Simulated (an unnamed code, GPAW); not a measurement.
# A 6-layer slab of Pd(111): converging a work function

How do cutoff, mesh, smearing and the dipole layer change the work function of a 6-layer slab of Pd(111)?

Method: unnamed-code plane waves; slab in vacuum with a dipole correction, relaxation, in the first sound run; inputs show where later runs differ, in GPAW 26.7.0 and the unnamed code.

### 1. Starting point

The cell holds 6 atoms: 6 Pd. Cell: a = 2.751 Å, b = 2.751 Å, c = 29.229 Å, α = 90.0°, β = 90.0°, γ = 60.0°. Vacuum lies along c.

### 2. Relaxing the atoms

Forces are removed first; all later runs use this geometry. The lowest 3 atoms are held at bulk positions and keep their forces.

File input.yaml:

```yaml
crystal:
  lattice:
    - [2.7506453788, 0.0, 0.0]
    - [1.3753226894, 2.3821287749, 0.0]
    - [0.0, 0.0, 29.2294627357]
  atoms:
    - { symbol: Pd, position: [0.3333333333, 0.3333333333, 0.3079084991] }
    - { symbol: Pd, position: [0.6666666667, 0.6666666667, 0.3847450995] }
    - { symbol: Pd, position: [0.0, 0.0, 0.4615816998] }
    - { symbol: Pd, position: [0.3333333333, 0.3333333333, 0.5384183002] }
    - { symbol: Pd, position: [0.6666666667, 0.6666666667, 0.6152549005] }
    - { symbol: Pd, position: [0.0, 0.0, 0.6920915009] }
kpoints:
  mp_grid: { grid: [13, 13, 1] }
hamiltonian:
  xc: pbe
scf:
  occupations: { method: fermi_dirac, width: 0.1 }
efield:
  axis: 3
  dipole_correction: true
  ramp_width: 0.05
relax:
  f_tol: 0.02
  max_steps: 60
  constraints: [{ sites: [0, 1, 2] }]
output:
  write_potential: true
  write_density: true
  volumetric_format: npy
```

Run with:

```console
$ dft run input.yaml --threads 4 --pin off --max-ram 8192MiB --backend cpu --events-out ev --progress --plain --runs-dir out
```

Numbers of over 12 decimals in the logs are rounded to 6 here.

The log of the run:

```text
Engine: dft, x86_64-unknown-linux-gnu
Pseudopotentials: kind: paw
Pseudopotential: Pd, paw, valence charge 18, recommended cutoff 420 eV (normal), Pd.paw
Functional definition: PBE
  parameter kappa = 0.804
  parameter beta = 0.066725
  exchange = pbe_x(kappa = kappa, mu = beta*pi^2/3)
  correlation = pbe_c(beta = beta)
Crystal: 6 atoms, lattice volume = 191.523 Å³
Basis set: ecut = 420 eV, 3751 PW (Γ), exchange–correlation on 40×40×400 points (8 copies of the dense FFT grid, shifted against one another)
Bands: 65, of which v1, the nominal top of the filled ones, is band 54 counted from 1 (53 counted from 0)
Symmetry: 6 space group operations
k-points: 21 of 169 (time reversal used)
Non-local potential: Pd, projectors of the file, l = 0: 2, l = 1: 2, l = 2: 2, l = 3: 1
PAW form: soft (Blöchl's): semilocal exchange-correlation on the pseudo side does not see the compensation charge
PAW one-centre angular grid: Pd, 590 points (default); XC on 64 Gauss nodes
Initial density: superposition of atomic densities (neutral atoms: chi_scale 0, normalization atom), corrected by the library's trained network
Initial wavefunctions: pseudopotential atomic-orbital guess
Functional: x = pbe(κ = 0.804, μ = 0.219515), c = pbe(β = 0.066725)
SCF iter   1: F=—  HF=-41836.223363 eV  |F-HF|=—  |Δ(HF+E_count)|=         —  Δρ=1.41e-2  dr2=4.86e0  ethr=1.77e-3  p=0.000 e·Å  D=1.76e-13 V/Å  ΔV_dip=-0.00 eV  dr2_dipole=8.93e-10  V_vac-E_F(+/−)=4.82/4.82 eV  ⟨swp⟩=8.1  Hψ=5591  notcnv=0  defer=15
efield: sawtooth ramp at fractional position 0.9750 (placed from the atoms, in the widest stretch of the axis that holds none; the zero of the levels goes with the place), width 0.0500; the density the first Hamiltonian is built on has a dipole p = 0.000 e·Å; the dipole correction subtracts the counter field D = 1.76e-13 V/Å, which shifts the + side's vacuum level by -0.00 eV against the − side's; the planar-averaged density in the ramp window peaks in size at 9.1e-6 e/Å³
preconditioner: auto → LDOS  [metal: Δε(μ)=0.020 eV  Ē_g=7.379 eV  σ=0.100 eV  W_gap=0.05  n_scr=22 (ndim 8)  ℏωp=20.8 eV  f_vac=0.507  D(μ)=11.78/eV (n_scr^D=144)  β→1.0]
SCF iter   2: F=—  HF=-41836.174519 eV  |F-HF|=—  |Δ(HF+E_count)|=   4.88e-2  Δρ=6.42e-3  dr2=2.40e-1  ethr=1.77e-3  p=-0.000 e·Å  D=-4.70e-5 V/Å  ΔV_dip=0.00 eV  dr2_dipole=3.47e-6  V_vac-E_F(+/−)=5.28/5.28 eV  ⟨swp⟩=2.4  Hψ=1674  notcnv=0  defer=46
SCF iter   3: F=—  HF=-41836.167640 eV  |F-HF|=—  |Δ(HF+E_count)|=   6.88e-3  Δρ=2.18e-3  dr2=1.01e-1  ethr=2.22e-4  p=0.000 e·Å  D=5.80e-6 V/Å  ΔV_dip=-0.00 eV  dr2_dipole=2.08e-6  V_vac-E_F(+/−)=5.18/5.18 eV  ⟨swp⟩=2.2  Hψ=1959  notcnv=0  defer=51
SCF iter   4: F=—  HF=-41836.165159 eV  |F-HF|=—  |Δ(HF+E_count)|=   2.48e-3  Δρ=7.04e-4  dr2=1.25e-3  ethr=9.35e-5  p=-0.000 e·Å  D=-5.75e-6 V/Å  ΔV_dip=0.00 eV  dr2_dipole=2.68e-9  V_vac-E_F(+/−)=5.24/5.24 eV  ⟨swp⟩=1.6  Hψ=1365  notcnv=0  defer=51
SCF iter   5: F=—  HF=-41836.165290 eV  |F-HF|=—  |Δ(HF+E_count)|=   1.31e-4  Δρ=3.10e-4  dr2=4.65e-4  ethr=1.15e-6  p=-0.000 e·Å  D=-3.89e-6 V/Å  ΔV_dip=0.00 eV  dr2_dipole=8.49e-8  V_vac-E_F(+/−)=5.24/5.24 eV  ⟨swp⟩=2.0  Hψ=2062  notcnv=0  defer=44
SCF iter   6: F=—  HF=-41836.165357 eV  |F-HF|=—  |Δ(HF+E_count)|=   6.77e-5  Δρ=1.58e-4  dr2=1.44e-4  ethr=4.31e-7  p=0.000 e·Å  D=2.94e-6 V/Å  ΔV_dip=-0.00 eV  dr2_dipole=2.30e-9  V_vac-E_F(+/−)=5.24/5.24 eV  ⟨swp⟩=1.7  Hψ=1427  notcnv=0  defer=44
SCF iter   7: F=—  HF=-41836.165355 eV  |F-HF|=—  |Δ(HF+E_count)|=   1.97e-6  Δρ=6.53e-5  dr2=3.00e-5  ethr=1.33e-7  p=-0.000 e·Å  D=-2.41e-6 V/Å  ΔV_dip=0.00 eV  dr2_dipole=1.75e-8  V_vac-E_F(+/−)=5.24/5.24 eV  ⟨swp⟩=1.6  Hψ=1385  notcnv=0  defer=44
SCF iter   8: F=-41836.165358 eV  HF=-41836.165358 eV  |F-HF|=9.29e-7  |Δ(HF+E_count)|=   2.28e-6  Δρ=1.13e-5  dr2=6.33e-7  ethr=9.26e-9  p=0.000 e·Å  D=1.78e-6 V/Å  ΔV_dip=-0.00 eV  dr2_dipole=3.17e-9  V_vac-E_F(+/−)=5.24/5.24 eV  ⟨swp⟩=12.1  Hψ=11322  notcnv=0
SCF 1 converged in 8 iterations: F = -41836.165358 eV  dr2 = 6.33e-7
  greatest PAW one-centre occupation: 0.999 electrons in one spin orbital (limit 2), on the Pd atom at site 5 (counted from 0), in its partial waves of l = 0
relax step   1: F+E_penalty+E_count = -41836.16535847 eV  Δ(F+E_penalty+E_count) = +0.000e0 eV  max|allowed force component| = 3.499e-1 eV/Å  Δτ_max = 0.0000 Å  (8 SCF iters, dr2 threshold 1.00e-5 eV, accepted)
Initial density: handed on by an earlier stage of this run
Initial wavefunctions: those handed on with the density
iter 1 solved again at ethr=3.32e-4 eV; its pass at ethr=3.10e-3 eV (dr2=3.58e-1 eV) is discarded
SCF iter   1: F=—  HF=-41836.269068 eV  |F-HF|=—  |Δ(HF+E_count)|=         —  Δρ=1.35e-2  dr2=3.51e-1  ethr=3.32e-4  p=0.000 e·Å  D=7.37e-7 V/Å  ΔV_dip=-0.00 eV  dr2_dipole=6.72e-4  V_vac-E_F(+/−)=5.25/5.25 eV  ⟨swp⟩=1.6  Hψ=5254  notcnv=0  defer=43
efield: sawtooth ramp at fractional position 0.9750 (handed on by an earlier solve), width 0.0500; the density the first Hamiltonian is built on has a dipole p = 0.000 e·Å; the dipole correction subtracts the counter field D = 7.37e-7 V/Å, which shifts the + side's vacuum level by -0.00 eV against the − side's; the planar-averaged density in the ramp window peaks in size at 3.4e-6 e/Å³
preconditioner: auto → LDOS  [metal: Δε(μ)=0.013 eV  Ē_g=7.437 eV  σ=0.100 eV  W_gap=0.03  n_scr=22 (ndim 8)  ℏωp=20.8 eV  f_vac=0.501  D(μ)=11.94/eV (n_scr^D=144)  β→1.0]
SCF iter   2: F=—  HF=-41836.280263 eV  |F-HF|=—  |Δ(HF+E_count)|=   1.12e-2  Δρ=9.91e-3  dr2=4.17e-1  ethr=3.25e-4  p=0.011 e·Å  D=1.09e-2 V/Å  ΔV_dip=-0.32 eV  dr2_dipole=7.57e-3  V_vac-E_F(+/−)=4.92/5.23 eV  ⟨swp⟩=3.0  Hψ=2495  notcnv=0  defer=43
SCF iter   3: F=—  HF=-41836.196115 eV  |F-HF|=—  |Δ(HF+E_count)|=   8.41e-2  Δρ=2.12e-3  dr2=1.51e-2  ethr=3.25e-4  p=-0.001 e·Å  D=-8.50e-4 V/Å  ΔV_dip=0.02 eV  dr2_dipole=1.04e-3  V_vac-E_F(+/−)=5.26/5.24 eV  ⟨swp⟩=2.4  Hψ=2211  notcnv=0  defer=43
SCF iter   4: F=—  HF=-41836.193526 eV  |F-HF|=—  |Δ(HF+E_count)|=   2.59e-3  Δρ=7.25e-4  dr2=2.31e-3  ethr=1.40e-5  p=-0.000 e·Å  D=-3.36e-4 V/Å  ΔV_dip=0.01 eV  dr2_dipole=4.64e-5  V_vac-E_F(+/−)=5.25/5.24 eV  ⟨swp⟩=2.8  Hψ=2513  notcnv=0  defer=52
SCF iter   5: F=—  HF=-41836.193168 eV  |F-HF|=—  |Δ(HF+E_count)|=   3.58e-4  Δρ=2.70e-4  dr2=3.91e-4  ethr=2.14e-6  p=-0.001 e·Å  D=-7.20e-4 V/Å  ΔV_dip=0.02 eV  dr2_dipole=7.40e-5  V_vac-E_F(+/−)=5.26/5.24 eV  ⟨swp⟩=2.0  Hψ=1954  notcnv=0  defer=52
[...]
relax step   2: F+E_penalty+E_count = -41836.19315387 eV  Δ(F+E_penalty+E_count) = -2.780e-2 eV  max|allowed force component| = 8.733e-2 eV/Å  Δτ_max = 0.1940 Å  (8 SCF iters, dr2 threshold 7.65e-6 eV, accepted)
SCF iter   1: F=—  HF=-41836.194278 eV  |F-HF|=—  |Δ(HF+E_count)|=         —  Δρ=1.02e-3  dr2=1.74e-2  ethr=1.17e-5  p=-0.001 e·Å  D=-1.23e-3 V/Å  ΔV_dip=0.04 eV  dr2_dipole=7.60e-3  V_vac-E_F(+/−)=5.27/5.23 eV  ⟨swp⟩=2.5  Hψ=2643  notcnv=0  defer=52
efield: sawtooth ramp at fractional position 0.9750 (handed on by an earlier solve), width 0.0500; the density the first Hamiltonian is built on has a dipole p = -0.001 e·Å; the dipole correction subtracts the counter field D = -1.23e-3 V/Å, which shifts the + side's vacuum level by +0.04 eV against the − side's; the planar-averaged density in the ramp window peaks in size at 3.0e-6 e/Å³
preconditioner: auto → LDOS  [metal: Δε(μ)=0.022 eV  Ē_g=7.450 eV  σ=0.100 eV  W_gap=0.06  n_scr=22 (ndim 8)  ℏωp=20.8 eV  f_vac=0.500  D(μ)=12.15/eV (n_scr^D=144)  β→1.0]
SCF iter   2: F=—  HF=-41836.194463 eV  |F-HF|=—  |Δ(HF+E_count)|=   1.85e-4  Δρ=6.98e-4  dr2=2.70e-3  ethr=1.17e-5  p=-0.002 e·Å  D=-1.72e-3 V/Å  ΔV_dip=0.05 eV  dr2_dipole=1.74e-5  V_vac-E_F(+/−)=5.29/5.24 eV  ⟨swp⟩=2.0  Hψ=2144  notcnv=0  defer=52
SCF iter   3: F=—  HF=-41836.193942 eV  |F-HF|=—  |Δ(HF+E_count)|=   5.21e-4  Δρ=1.24e-4  dr2=2.78e-4  ethr=2.50e-6  p=-0.001 e·Å  D=-1.17e-3 V/Å  ΔV_dip=0.03 eV  dr2_dipole=7.67e-5  V_vac-E_F(+/−)=5.27/5.24 eV  ⟨swp⟩=2.0  Hψ=1919  notcnv=0  defer=52
SCF iter   4: F=—  HF=-41836.193857 eV  |F-HF|=—  |Δ(HF+E_count)|=   8.56e-5  Δρ=9.00e-5  dr2=5.74e-5  ethr=2.57e-7  p=-0.001 e·Å  D=-1.05e-3 V/Å  ΔV_dip=0.03 eV  dr2_dipole=5.89e-6  V_vac-E_F(+/−)=5.27/5.24 eV  ⟨swp⟩=2.0  Hψ=1863  notcnv=0  defer=52
SCF iter   5: F=—  HF=-41836.193856 eV  |F-HF|=—  |Δ(HF+E_count)|=   9.03e-7  Δρ=3.46e-5  dr2=1.30e-5  ethr=5.32e-8  p=-0.001 e·Å  D=-1.04e-3 V/Å  ΔV_dip=0.03 eV  dr2_dipole=1.08e-7  V_vac-E_F(+/−)=5.27/5.24 eV  ⟨swp⟩=1.6  Hψ=1589  notcnv=0  defer=52
SCF iter   6: F=—  HF=-41836.193858 eV  |F-HF|=—  |Δ(HF+E_count)|=   2.42e-6  Δρ=1.24e-5  dr2=1.86e-6  ethr=1.21e-8  p=-0.001 e·Å  D=-1.03e-3 V/Å  ΔV_dip=0.03 eV  dr2_dipole=1.22e-7  V_vac-E_F(+/−)=5.27/5.24 eV  ⟨swp⟩=2.0  Hψ=1746  notcnv=0  defer=52
SCF iter   7: F=-41836.193859 eV  HF=-41836.193859 eV  |F-HF|=8.02e-8  |Δ(HF+E_count)|=   2.68e-7  Δρ=4.27e-6  dr2=1.41e-7  ethr=4.41e-10  p=-0.001 e·Å  D=-1.04e-3 V/Å  ΔV_dip=0.03 eV  dr2_dipole=1.41e-8  V_vac-E_F(+/−)=5.27/5.24 eV  ⟨swp⟩=10.8  Hψ=10234  notcnv=0
SCF 3 converged in 7 iterations: F = -41836.193859 eV  dr2 = 1.41e-7
relax step   3: F+E_penalty+E_count = -41836.19385853 eV  Δ(F+E_penalty+E_count) = -7.047e-4 eV  max|allowed force component| = 7.882e-3 eV/Å  Δτ_max = 0.0099 Å  (7 SCF iters, dr2 threshold 4.77e-7 eV, accepted)
iter 1 solved again at ethr=1.14e-10 eV; its pass at ethr=3.10e-3 eV (dr2=1.24e-7 eV) is discarded
SCF iter   1: F=—  HF=-41836.193865 eV  |F-HF|=—  |Δ(HF+E_count)|=         —  Δρ=4.25e-6  dr2=1.27e-7  ethr=1.14e-10  p=-0.001 e·Å  D=-1.04e-3 V/Å  ΔV_dip=0.03 eV  dr2_dipole=9.77e-9  V_vac-E_F(+/−)=5.27/5.24 eV  ⟨swp⟩=1.1  Hψ=3329  notcnv=0  defer=52
efield: sawtooth ramp at fractional position 0.9750 (handed on by an earlier solve), width 0.0500; the density the first Hamiltonian is built on has a dipole p = -0.001 e·Å; the dipole correction subtracts the counter field D = -1.04e-3 V/Å, which shifts the + side's vacuum level by +0.03 eV against the − side's; the planar-averaged density in the ramp window peaks in size at 3.1e-6 e/Å³
preconditioner: auto → LDOS  [metal: Δε(μ)=0.021 eV  Ē_g=7.452 eV  σ=0.100 eV  W_gap=0.05  n_scr=22 (ndim 8)  ℏωp=20.8 eV  f_vac=0.500  D(μ)=12.14/eV (n_scr^D=144)  β→1.0]
SCF iter   2: F=-41836.193859 eV  HF=-41836.193859 eV  |F-HF|=3.57e-8  |Δ(HF+E_count)|=   6.23e-6  Δρ=3.25e-6  dr2=5.84e-8  ethr=9.26e-11  p=-0.001 e·Å  D=-1.04e-3 V/Å  ΔV_dip=0.03 eV  dr2_dipole=5.33e-10  V_vac-E_F(+/−)=5.27/5.24 eV  ⟨swp⟩=8.1  Hψ=9817  notcnv=0
SCF 4 converged in 2 iterations: F = -41836.193859 eV  dr2 = 5.84e-8
relax step   4: F+E_penalty+E_count = -41836.19385863 eV  Δ(F+E_penalty+E_count) = -1.006e-7 eV  max|allowed force component| = 8.058e-3 eV/Å  Δτ_max = 0.0000 Å  (2 SCF iters, accepted)
NSCF: frozen V_eff on 21 k-points
the band table was solved once a step of the walk had ended and its energy, with any forces and stress, was formed, with the checks that follow a solve (7129 applications of the Hamiltonian). They found nothing against the state; the energy, forces and stress were not computed again (output.eigenvalues in the input reference)
WARN: The output density's exchange-correlation potential varies sharply where the density is thin. Do not read a vacuum level from v_tot or v_xc, or from such a field of the output density. On a cell that repeats whose density bears no net charge and no dipole along the vacuum's axis use v_es (v_loc + v_h of the components); under efield.dipole_correction with no amplitude use v_es + v_field, which holds any externa [...]
SCF converged after 2 iterations
Free energy (F): -41836.193859 eV
Harris-Foulkes:  -41836.193859 eV  (|F-HF|=3.57e-8)
Internal energy: -41835.806890 eV  (E = F + TS)
E sigma→0 (E₀):  -41836.000375 eV
Entropy (-TS):   -0.386968 eV (-64.495 meV/atom)
Fermi energy:    6.339100 eV
Dipole field:    D = -0.001012 V/Å  (p = -0.001071 e·Å, saw-weighted, corrected)
Work function:   Φ+ = 5.2659 eV   Φ− = 5.2363 eV
Levels:          The Fermi level and band energies are counted from a zero that moves with the ramp; work functions are not
--- Per-component energies (eV) ---
  E_band       = -2256.966756
  E_kinetic    = 3081.107431
  E_local      = -235984.038920  (includes V_loc(G=0)·N_el)
  E_nonlocal   = 1304.238503
  E_hartree    = 116293.372236
  E_xc         = -1010.255874
  E_vxc        = -1267.181325  (∫ρ·V_xc dr)
  E_paw        = -22502.189679  (= ΣΔE_a)
  E_vpaw       = -1977.807667  (= ΣTr[D̂ρ^β])
  E_aug_tail   = 0.001343  (compensation charges beyond the density's cutoff)
  E_efield     = 0.000001  (sawtooth field / dipole correction)
  E_vefield    = 0.006676  (∫n·V_field dr)
  E_ewald      = 96981.958071
  E_smearing   = -0.386968  (= −TS)
  E_closure    = 0.000000  (closes the sum)
  Σ components = -41836.193859   (vs F -41836.193859, Δ=0.00e0)
--- Forces (eV/Å), atoms counted from 1 ---
  atom   1  Pd    -0.00000000    -0.00000000    -0.34702734
  atom   2  Pd     0.00000000     0.00000000     0.05971115
  atom   3  Pd     0.00000000     0.00000000     0.28980557
  atom   4  Pd     0.00000000     0.00000000    -0.00093391
  atom   5  Pd     0.00000000    -0.00000000    -0.00805814
  atom   6  Pd    -0.00000000    -0.00000000     0.00657129
  max |Σ_I F_I| component: 6.86e-5 eV/Å
--- Band table (eV; the first three rows and the last of 21) ---
  k-point 0: bands = [... 50 lower, 5.3969, 5.3969, 5.5139, 5.7304, 5.7304, 6.0902, 6.0902, 6.2426, ... 7 higher]
  k-point 1: bands = [... 50 lower, 5.1876, 5.4038, 5.4791, 5.6813, 5.7311, 5.8586, 6.0934, 6.2511, ... 7 higher]
  k-point 2: bands = [... 50 lower, 5.1223, 5.1369, 5.4086, 5.4959, 5.7261, 6.0984, 6.2567, 6.2720, ... 7 higher]
  k-point 20: bands = [... 50 lower, 6.0670, 6.1014, 6.1130, 6.2563, 11.2972, 11.7326, 12.3725, 13.0200, ... 7 higher]
--- Relaxed structure (4 steps of the walk, 4 accepted, 0 SCFs on fresh bases) ---
  F+E_penalty+E_count = -41836.19385863 eV   max|allowed force component| = 8.058e-3 eV/Å
  atoms:
    - { symbol: Pd, position: [0.333333, 0.333333, 0.307908] }
    - { symbol: Pd, position: [0.666667, 0.666667, 0.384745] }
    - { symbol: Pd, position: [0.0, 0.0, 0.461582] }
    - { symbol: Pd, position: [0.333333, 0.333333, 0.540539] }
    - { symbol: Pd, position: [0.666667, 0.666667, 0.619367] }
    - { symbol: Pd, position: [-1.4305968529721016e-18, 2.861193705944204e-18, 0.698392] }
```

Wall time 9 s (4 threads of Intel Xeon Gold 6455B (Sapphire Rapids), shared host); peak memory 0.71 GiB; 35 s of CPU time.

Step by step:

| step | energy less that of the first step (eV) | largest force component (eV/Å) |
| --- | --- | --- |
| 1 | 0.0000 | 0.3499 |
| 2 | -0.0278 | 0.0873 |
| 3 | -0.0285 | 0.0079 |
| 4 | -0.0285 | 0.0081 |

Forces are held to the 6 operations that the run works with; a distortion that breaks them can't arise in this run.

The atoms that moved most (Å):

| atom | dx | dy | dz | length |
| --- | --- | --- | --- | --- |
| Pd6 | 0.000 | 0.000 | 0.184 | 0.184 |
| Pd5 | 0.000 | 0.000 | 0.120 | 0.120 |
| Pd4 | 0.000 | 0.000 | 0.062 | 0.062 |

Final coordinates:

```xyz
6
Lattice="2.7506 0.0000 0.0000 1.3753 2.3821 0.0000 0.0000 0.0000 29.2295" Properties=species:S:1:pos:R:3
Pd    1.3753    0.7940    9.0000
Pd    2.7506    1.5881   11.2459
Pd    0.0000    0.0000   13.4918
Pd    1.3753    0.7940   15.7997
Pd    2.7506    1.5881   18.1038
Pd    0.0000    0.0000   20.4136
```

This step gave:

- free energy: -41836.1939 eV
- smearing term TS: 0.3870 eV
- symmetry operations: 6
- upper work function: 5.266 eV
- lower work function: 5.236 eV
- dipole along the normal: -0.001071 e·Å
- dipole field: -0.001012 V/Å
- vacuum level above: 11.61 eV
- vacuum level below: 11.58 eV

The electrostatic potential energy of an electron (with the applied field's), less the Fermi level, planar mean oscillates, so the rows of the table below give means over windows of 2.34 Å about each position, cut where the curve ends. Its maxima inside the range that stand out by 2 % of the span (Å: eV): 10.1: 0.807, 12.4: 0.581, 14.6: 1.08, 17.0: 1.10, 19.3: 1.31. Its minima: 9.1: -18.4, 11.3: -18.7, 13.4: -18.6, 15.8: -18.7, 18.1: -18.7, 20.5: -18.5.

Electrostatic potential energy of an electron (with the applied field's), less the Fermi level, planar mean against z; means over each step:

z (Å), electrostatic potential energy of an electron (with the applied field's), less the Fermi level, planar mean (eV) and a bar from the least value:
```
     1.17        5.2 ##############################
     3.51        5.2 ##############################
     5.85        5.2 ##############################
     8.19       -4.9 ########
    10.53       -8.7 
    12.87       -8.7 
    15.21       -8.3 #
    17.55       -8.3 #
    19.89       -8.0 #
    22.23        3.6 ##########################
    24.57        5.3 ##############################
    26.91        5.3 ##############################
```

The valence density, planar mean oscillates, so the rows of the table below give means over windows of 2.34 Å about each position, cut where the curve ends. Its maxima inside the range that stand out by 2 % of the span (Å: e/Å³): 9.1: 2.53, 11.3: 2.56, 13.4: 2.55, 15.8: 2.56, 18.1: 2.56, 20.5: 2.53. Its minima: 10.1: 0.267, 12.4: 0.268, 14.6: 0.242, 17.0: 0.242, 19.3: 0.242.

Table of valence density, planar mean by z; means over each step:

| z (Å) | valence density, planar mean (e/Å³) |
| --- | --- |
| 3.51 | 3.0e-6 |
| 5.85 | 0.00161 |
| 8.19 | 0.935 |
| 10.53 | 1.24 |
| 12.87 | 1.22 |
| 15.21 | 1.19 |
| 17.55 | 1.19 |
| 19.89 | 1.18 |
| 22.23 | 0.0860 |
| 24.57 | 1.1e-4 |

The relaxation lowered the energy of the cell by 0.0285 eV.

(Continued in part 2 of 3.)

[Logs are printed without paths, hosts, clocks, repeated set-up lines and the standing remarks that a program may print on its own settings, such as how far it seeks lower states.]

[Hosts, paths, dates, database ids (printed as entryN), source tags and the programs' standing remarks are cut or masked in the printed files.]
